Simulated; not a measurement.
# MnO2 (1T sheet): how robust is the cRPA U?, part 2 of 2

Wanted: the sensitivity and cost of U and J for MnO2 (1T sheet).

Constrained RPA on PBEsol, plane waves, PAW.

So far. Step 4 (Changed: accuracy high): On the Mn t2g shell, screening brings the on-site interaction from 17.3 eV down to U = 4.05 eV. Step 5 (Changed: accuracy low): On the Mn t2g shell, screening brings the on-site interaction from 17.3 eV down to U = 4.03 eV.

## Step 6: Changed: spin-orbit coupling, which the program doesn't serve

This step: constrained RPA on PBEsol with spin-orbit coupling, plane waves, PAW.

input.yaml

```yaml
crystal:
  lattice:
    - [0.0, 1.93377724, 1.93377724]
    - [1.93377724, -1.93377724, 0.0]
    - [16.48760825, 16.48760825, -16.48760825]
  atoms:
    - { symbol: Mn, position: [0.0, 0.0, 0.3217853089] }
    - { symbol: O, position: [0.3333333333, 0.6666666667, 0.3567021927] }
    - { symbol: O, position: [0.6666666667, 0.3333333333, 0.2868684252] }
  periodic: [true, true, false]
kpoints:
  mp_grid: { grid: [9, 9, 1] }
hamiltonian:
  xc: pbesol
scf:
  occupations: { method: gaussian, width: 0.08 }
  n_extra_bands: 19
  max_iter: 150
  lower_state_search: "off"
magnetization:
  noncollinear: true
  spin_orbit: true
output:
  crpa:
    kmesh: [6, 6, 1]
    target_bands: [v2, c1]
    projections: [{ species: Mn, l: d, shell: 3, orbitals: [dxz, dyz, dxy] }]
```

Command:

```console
dft run input.yaml --threads 8 --pin off --max-ram 14745MiB --backend cpu --events-out ev --progress --plain --runs-dir out
```

Numbers of over 12 decimals in the logs are rounded to 6 here.

Output:

```text
Error: output.crpa with magnetization.noncollinear: true — the cRPA pipeline runs scalar-band solve channels only (unpolarised or collinear) — spinor oscillator elements are not implemented; use a collinear or unpolarised deck, or drop the output.crpa: request
```

Run time: 0.02 s. Hardware: 8 threads of Arm Neoverse V2, shared host; peak memory 0.033 GiB.

The program refused the input before any cycle.

The program's message: “Error: output.crpa with magnetization.noncollinear: true — the cRPA pipeline runs scalar-band solve channels only (unpolarised or collinear) — spinor oscillator elements are not implemented; use a col …”

The fault put into this input: spin-orbit coupling, which the program doesn't serve.

## Step 7: Changed: strain -1.5%

This step: constrained RPA on PBEsol, plane waves, PAW.

The cell differs from the one that the last finished run ended in (a 2.735 → 2.694 Å, b 2.735 → 2.694 Å).

input.yaml, the sections that differ from step 6:

```yaml
crystal:
  lattice:
    - [0.0, 1.9047705814, 1.9047705814]
    - [1.9047705814, -1.9047705814, 0.0]
    - [16.48760825, 16.48760825, -16.48760825]
  atoms:
    - { symbol: Mn, position: [0.0, 0.0, 0.3217853089] }
    - { symbol: O, position: [0.3333333333, 0.6666666667, 0.3567021927] }
    - { symbol: O, position: [0.6666666667, 0.3333333333, 0.2868684252] }
  periodic: [true, true, false]
output:
  crpa:
    kmesh: [6, 6, 1]
    target_bands: [v2, c1]
    projections: [{ species: Mn, l: d, shell: 3, orbitals: [dxz, dyz, dxy] }]
  local_orbitals:
    kmesh: [12, 12, 1]
    orbitals: [{ species: Mn, l: d, shell: 3, orbitals: [dxz, dyz, dxy] }]
    window: { bands: [v2, c1] }
    seedname: lo
# kpoints, hamiltonian, scf: as in step 6
# magnetization: removed
```

Output:

```text
[...]
Crystal: 3 atoms, lattice volume = 179.459 Å³
Basis set: ecut = 420 eV, 3569 PW (Γ)
Bands: 33, of which v1, the nominal top of the filled ones, is band 14 counted from 1 (13 counted from 0)
Symmetry: 12 space group operations
[...]
k-points: 12 of 81
[...]
the weakly bound empty levels are not read free of the cell's end (no_gap_told)
[...]
χ-basis size per q: N_G = 626..685
[...]
Site 0, 3D, 3 of 5 d orbitals (Wannier functions 1, 2, 3; wannier90's mr 2, 3, 5):
      screened: U = 4.0889 eV, U' = 3.1964 eV, J = 0.4231 eV
      screened, to within: U = 1.1e-2 eV, U' = 1.1e-2 eV, J = 9.4e-4 eV
      bare: V = 17.2351 eV, V' = 15.9710 eV, J = 0.5829 eV
[...]
[key lines of the parts left out:]
SCF converged after 8 iterations
Free energy (F): -4989.344758 eV
Fermi energy:    -6.915629 eV
```

Wall time 24 s (8 threads); peak memory 1.9 GiB; 2.8 min of CPU time.

Numbers from this step:

```yaml
u: 4.089 eV
u_prime_inter_orbital: 3.196 eV
j: 0.4231 eV
bare_v: 17.24 eV
bare_j: 0.5829 eV
stated_bound_on_u: 0.01014 eV
u_over_bare_v: 0.2372
electrons_in_the_window: 3.000
head_of_the_constrained_inverse_dielectric_matrix: 0.6710
least_eigenvalue_of_the_projection_s_overlap: 0.5887
target_functions: 3
bands_in_the_sums: 30
r_m_s_miss_of_the_model_bands: 0.004369 eV
width_of_the_target_bands: 1.852 eV
weight_of_the_projected_orbitals_in_the_window: 0.7787
```

On the Mn t2g shell, screening brings the on-site interaction from 17.2 eV down to U = 4.09 eV.

## Step 8: Changed: potentials

input.yaml, the sections that differ from step 7:

```yaml
crystal:
  lattice:
    - [0.0, 1.93377724, 1.93377724]
    - [1.93377724, -1.93377724, 0.0]
    - [16.48760825, 16.48760825, -16.48760825]
  atoms:
    - { symbol: Mn, position: [0.0, 0.0, 0.3217853089] }
    - { symbol: O, position: [0.3333333333, 0.6666666667, 0.3567021927] }
    - { symbol: O, position: [0.6666666667, 0.3333333333, 0.2868684252] }
  periodic: [true, true, false]
hamiltonian:
  xc: pbesol
  pseudopotentials: { kind: paw, source: dft }
output:
  crpa:
    kmesh: [6, 6, 1]
    target_bands: [v2, c1]
    projections: [{ species: Mn, l: d, shell: 3, orbitals: [dxz, dyz, dxy] }]
# kpoints, scf: as in step 7
```

Output:

```text
[...]
Crystal: 3 atoms, lattice volume = 184.966 Å³
Basis set: ecut = 930 eV, 11903 PW (Γ)
Bands: 33, of which v1, the nominal top of the filled ones, is band 14 counted from 1 (13 counted from 0)
Symmetry: 12 space group operations
[...]
k-points: 12 of 81
[...]
the weakly bound empty levels are not read free of the cell's end (no_gap_told)
[...]
χ-basis size per q: N_G = 646..709
[...]
Site 0, 3D, 3 of 5 d orbitals (Wannier functions 1, 2, 3; wannier90's mr 2, 3, 5):
      screened: U = 4.0420 eV, U' = 3.1470 eV, J = 0.4253 eV
      screened, to within: U = 1.6e-2 eV, U' = 1.6e-2 eV, J = 1.4e-3 eV
      bare: V = 17.3436 eV, V' = 16.0721 eV, J = 0.5902 eV
[...]
[key lines of the parts left out:]
SCF converged after 9 iterations
Free energy (F): -4989.422029 eV
Fermi energy:    -7.000260 eV
```

Run time: 61 s. Hardware: 8 threads; peak memory 4 GiB; 7.6 min of CPU time.

Numbers from this step:

* U: 4.042 eV
* U prime (inter-orbital): 3.147 eV
* J: 0.4253 eV
* bare V: 17.34 eV
* bare J: 0.5902 eV
* stated bound on U: 0.01583 eV
* U over bare V: 0.2331
* electrons in the window: 3.000
* head of the constrained inverse dielectric matrix: 0.6682
* least eigenvalue of the projection's overlap: 0.6163
* target functions: 3
* bands in the sums: 30
* width of the target bands: 1.791 eV
* weight of the projected orbitals in the window: 0.7990

On the Mn t2g shell, screening brings the on-site interaction from 17.3 eV down to U = 4.04 eV.

## Step 9: Side by side

Times are wall times on 8 threads of Arm Neoverse V2, shared host, good to a factor of about two.

```
          run  bare V (eV)  U (eV)  J (eV)  bound on U (eV)  width (eV)  time
target window        17.34   4.045   0.427           0.0099        1.79  26 s
   9×9×1 mesh        17.27   4.043   0.425           0.0071        1.79  77 s
accuracy high        17.34   4.046   0.427           0.0009        1.79  32 s
 accuracy low        17.34   4.032   0.425           0.0694        1.79  18 s
 strain -1.5%        17.24   4.089   0.423           0.0101        1.85  24 s
   potentials        17.34   4.042   0.425           0.0158        1.79  61 s
```

## Step 10: Results

```yaml
target_window: U 4.04 eV, J 0.43 eV
9x9x1_mesh: U 4.04 eV, J 0.42 eV
accuracy_high: U 4.05 eV, J 0.43 eV
accuracy_low: U 4.03 eV, J 0.43 eV
strain_minus_1p5: U 4.09 eV, J 0.42 eV
potentials: U 4.04 eV, J 0.43 eV
```

What this shows: 9×9×1 mesh moves U by −0.001 eV (within the solver's bounds, for the mean over orbitals) at 3.0 times the time. Accuracy high moves U by +0.001 eV (within the solver's bounds, for the mean over orbitals). Accuracy low moves U by −0.01 eV (within the solver's bounds, for the mean over orbitals). Strain -1.5% moves U by +0.04 eV. Potentials moves U by −0.003 eV (within the solver's bounds, for the mean over orbitals) at 2.3 times the time. The printed bound covers the solver alone, not the mesh. The parent state is non-magnetic and the interaction static (zero frequency); U depends on the window and the orbitals, so it belongs to this model alone.

[Paths, hosts, dates, memory and timing lines, banners, echoed tables and standing remarks are left out of the program output.]

[Logs are printed without paths, hosts, clocks, repeated set-up lines and the standing remarks that a program may print on its own settings, such as how far it seeks lower states.]

[Runs of the session that timed out or met a known fault of the program may be left out.]

[Hosts, paths, dates, database ids (printed as entryN), source tags and the programs' standing remarks are cut or masked in the printed files.]
